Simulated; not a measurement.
# Simulated STM of Co monolayer on Al(111), started antiferromagnetic, part 2 of 2

Aim: Tersoff-Hamann images and vacuum spectra of Co monolayer on Al(111), started antiferromagnetic.

Plane-wave DFT, PBE, built-in PAW (the session's first sound run).

So far. Step 2 (Relaxing the slab): The work function of the upper face is 4.51 eV.

In doubt: warnings of the run leave room for a lower electronic state, so energies may not be the lowest and differences between runs may mislead.

## 3. Band densities for the images (continued)

Band density in the ca plane at fractional y = 0.000, with atoms of Al and Co within 0.2 Å of it.

Ten steps, logarithmic in the rise over the least value, from '0' (0.0 Å⁻³) to '9' (3.0 Å⁻³), each cell a mean:
```
00000000000000000000001488520000000000000000
00000000000000000000001233210000000000000000
00000000000000000000000111100000000000000000
00000000000000000000000000000000000000000000
00000000000000000000000011100000000000000000
00000000000000000000001234310000000000000000
00000000000000000000001488520000000000000000
00000000000000000000002599620000000000000000
00000000000000000000001466420000000000000000
00000000000000000000001122110000000000000000
00000000000000000000000000000000000000000000
00000000000000000000000001100000000000000000
00000000000000000000000122210000000000000000
00000000000000000000001366420000000000000000
00000000000000000000002599620000000000000000
```
Columns run along c (16.0 Å, from fractional 0.32 to 0.92 of the cell), rows up along a (5.7 Å). Atoms in or near the plane, at fractional coordinates: Al at (0.41, 0.00), Al at (0.41, 0.50), Co at (0.65, 0.00), Co at (0.65, 0.50).

By hand: a state at energy E under a flat barrier decays with κ = 0.512 √(barrier in eV) Å⁻¹. For the window at +0.1 V the mean barrier is 4.51 − (+0.05) = 4.46 eV, so κ = 1.08 Å⁻¹ for states at the zone centre; the fit gives 1.16 Å⁻¹. It is larger, as for states with momentum along the surface, which decay faster.

Over the biases and setpoints the corrugation runs from 0.0029 to 0.098 Å.

## 4. The same run with other settings

A run with a changed input: it repeats the earlier run that gave the images with kpoints.mp_grid.grid from [12, 24, 1] to [3, 6, 1]; its output block differs too.

Contents of input.yaml:

```yaml
crystal:
  lattice:
    - [5.7275649276, 0.0, 0.0]
    - [1.4318912319, 2.4801083646, 0.0]
    - [0.0, 0.0, 26.3530743609]
  atoms:
    - { symbol: Al, position: [0.33333333, 0.66666667, 0.3225430128] }
    - { symbol: Al, position: [0.83333333, 0.66666667, 0.3225430128] }
    - { symbol: Al, position: [0.0, 0.0, 0.4112715064] }
    - { symbol: Al, position: [0.5, 0.0, 0.4112715064] }
    - { symbol: Al, position: [0.1680356217, 0.3333245826, 0.4982678525] }
    - { symbol: Al, position: [0.6680355502, 0.3333246564, 0.4982678865] }
    - { symbol: Al, position: [0.3373317434, 0.6651989272, 0.5870058354] }
    - { symbol: Al, position: [0.8373319308, 0.6651987346, 0.5870057366] }
    - { symbol: Co, position: [0.0034820277, -0.0010936956, 0.6527483585], spin: 3.0 }
    - { symbol: Co, position: [0.5034824101, -0.0010940805, 0.6527485158], spin: -3.0 }
magnetization:
  spin_polarized: true
kpoints:
  mp_grid: { grid: [3, 6, 1] }
hamiltonian:
  xc: pbe
scf:
  occupations: { method: fermi_dirac, width: 0.05 }
  convergence: { dr2_threshold: 1.0e-09 }
  n_extra_bands: 22
efield:
  axis: 3
  dipole_correction: true
  ramp_position: 0.97
  ramp_width: 0.06
output:
  band_densities: [{ e_range: [-0.5, 0] }, { e_range: [0, 0.5] }]
  write_potential: true
  write_density: true
  volumetric_format: npy
```

Started as:

```bash
dft run input.yaml --threads 2 --pin off --max-ram 3072MiB --backend cpu --events-out ev --progress --plain --runs-dir out
```

Wall time 2.3 min (2 threads of Arm Neoverse V2, shared host); peak memory 1.1 GiB.

```
                                                   quantity  this run  earlier run  difference
                             work function, upper face (eV)     4.483        4.506      -0.023
                             work function, lower face (eV)     3.945        3.986      -0.041
                              dipole along the normal (e·Å)  -0.04226     -0.04085     -0.0014
                             decay constant at -0.5 V (Å⁻¹)     1.122        1.152      -0.030
               corrugation at -0.5 V, setpoint from 3 Å (Å)   0.05741      0.03041       0.027
corrugation at -0.5 V, setpoint from 3 Å, polarised tip (Å)   0.09492      0.04551       0.049
                             decay constant at +0.5 V (Å⁻¹)     1.003        1.079      -0.076
               corrugation at +0.5 V, setpoint from 3 Å (Å)   0.03950      0.08147      -0.042
```

What moves beyond 0.01 in its unit (for the dipole 0.5 % and 5e-5 e·Å, for corrugations under 0.1 Å a tenth of their size): corrugation at -0.5 V, setpoint from 3 Å, polarised tip (+0.0494 Å), corrugation at -0.5 V, setpoint from 3 Å (+0.027 Å), decay constant at +0.5 V (-0.0763 Å⁻¹), dipole along the normal (-0.00141 e·Å) and corrugation at +0.5 V, setpoint from 3 Å (-0.042 Å), among others.

The change shows in the results, which are not taken further.

## 5. What came out

```yaml
work_function: 4.51 eV
filled_states_sample_bias_minus_0p1_v_setpoint_the_mean_density_at_3_a: corrugation 0.064 Å, highest over Co
filled_states_sample_bias_minus_0p1_v_setpoint_the_mean_density_at_5_a: corrugation 0.0037 Å, too flat to name a site
filled_states_sample_bias_minus_0p5_v_setpoint_the_mean_density_at_3_a: corrugation 0.030 Å, highest over Co
filled_states_sample_bias_minus_0p5_v_setpoint_the_mean_density_at_5_a: corrugation 0.0037 Å, too flat to name a site
filled_states_sample_bias_minus_1_v_setpoint_the_mean_density_at_3_a: corrugation 0.017 Å, highest over Al
filled_states_sample_bias_minus_1_v_setpoint_the_mean_density_at_5_a: corrugation 0.0054 Å, too flat to name a site
empty_states_sample_bias_plus_0p1_v_setpoint_the_mean_density_at_3_a: corrugation 0.098 Å, highest over Co
empty_states_sample_bias_plus_0p1_v_setpoint_the_mean_density_at_5_a: corrugation 0.0083 Å, too flat to name a site
empty_states_sample_bias_plus_0p5_v_setpoint_the_mean_density_at_3_a: corrugation 0.081 Å, highest over Co
empty_states_sample_bias_plus_0p5_v_setpoint_the_mean_density_at_5_a: corrugation 0.0053 Å, too flat to name a site
empty_states_sample_bias_plus_1_v_setpoint_the_mean_density_at_3_a: corrugation 0.057 Å, highest over Co
empty_states_sample_bias_plus_1_v_setpoint_the_mean_density_at_5_a: corrugation 0.0029 Å, too flat to name a site
```

The bright spots lie over Co or, by bias and height, over Al in the filled states and over Co in the empty states, with corrugations from 0.0029 to 0.098 Å. Between 3 and 5 Å the density falls as exp(−2κz) with κ from 1.01 to 1.18 Å⁻¹, so the current drops by a factor of 7.5 to 11 per ångström. A spin-polarised tip changes the corrugation; over all biases run the largest change is from 0.064 to 0.10 Å. Atoms of opposite moment, alike to a plain tip, then look different. Windows of 0.1 eV or less hold few states of the mesh, so their images are sensitive to sampling. The Tersoff-Hamann model takes an s-wave tip and leaves out forces between tip and sample. The in-plane cell was held at the value typed in, not relaxed. The program found another magnetic order that lies lower in at least one run, so the order shown is not the ground state. The program flags that a lower electronic or magnetic state may exist in some of these runs, so differences between them are in doubt.

[Logs are printed without paths, hosts, clocks, repeated set-up lines and the standing remarks that a program may print on its own settings, such as how far it seeks lower states.]

[Hosts, paths, dates, database ids (printed as entryN), source tags and the programs' standing remarks are cut or masked in the printed files.]
